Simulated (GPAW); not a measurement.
## Nb chain with one H atom in line: current against bias, fitted and tested on a withheld row

System: Nb chain with one H atom in line, 16 Nb and 1 H in the cell. Cell as run: a = 9.000, b = 9.000, c = 38.012 Å, angles 90.0, 90.0, 90.0°, 17 atoms. From the study “Ballistic transport through a Nb chain with one H atom in line, from relaxation to T(E)”.

Method: GPAW LCAO, PAW setups; relaxation of the junction within the symmetry of its start, lead ends held; GPAW LCAO, PAW setups; Landauer transmission from Green's functions with principal layers (ASE), zero bias (GPAW 26.7.0). Settings shared by all rows: DZP basis, PBE, grid spacing 0.2 Å, smearing width 0.1 eV, energies (-2, 2, 0.025) eV, broadening 0.0001 eV, 1×1×2 SCF mesh, 10 k-points along the leads, period 11.75 Å, temperature 300 K. The leads kept an estimated spacing and the cell its length, so the junction may be under some tension or compression. The geometry comes from the orbital basis, which tends to overbind, and kept the symmetry of the start, so a structure of lower symmetry may lie lower. The run had no spin polarisation, so a magnetic state, which chains and small molecules with open shells often have, wasn't tested. The currents use the zero-bias T(E) throughout, which holds only while the bias is small against the distance to the nearest feature.

Current through one cell, from the zero-bias transmission. not self-consistent under bias; the bias window is split evenly.

The table, with one value held back:

| bias (V) | current (μA) |
| --- | --- |
| 0.1 | 6.09 |
| 0.2 | 12.17 |
| 0.5 | ? |
| 1 | 59.54 |
| 1.5 | 82.36 |
| 2 | 105.70 |

Q: What current should the row at bias = 0.5 V hold? Fit a suitable law to the other rows.

**Law.** With a transmission fixed at zero bias and a window split evenly, the current is odd in the bias: the first term is the conductance and the next ones follow the change of the transmission across the window. In symbols, I = c1 V + c3 V³ + c5 V⁵, with current in μA.

**Fit.** Least squares on 5 rows gives c1 = 64.0728, c3 = -5.5797 and c5 = 0.69255.

| bias (V) | computed | fit | computed − fit |
| --- | --- | --- | --- |
| 0.1 | 6.09 | 6.402 | -0.312 |
| 0.2 | 12.17 | 12.770 | -0.600 |
| 1 | 59.54 | 59.186 | 0.354 |
| 1.5 | 82.36 | 82.537 | -0.177 |
| 2 | 105.70 | 105.670 | 0.030 |

In this fit the linear term is a conductance of 0.827 G₀ (G₀ = 77.48 μS).

**Prediction.** At bias = 0.5 V the law predicts 31.361 μA. The computed value is 30.84 μA, 0.521 below the prediction (1.7 % of it). The row lies between fitted rows, so this is an interpolation. The miss is 1.5 times the rms residual of the fit, 0.351.

The run (GPAW, transmission, PBE, LCAO, Nb16H, 17 atoms, k-mesh 1×1×2, basis dzp, transverse mesh 1×1) took 4.1 min on 1 thread of Arm Neoverse V2, shared host.

[Hosts, paths, dates, database ids (printed as entryN), source tags and the programs' standing remarks are cut or masked in the printed files.]
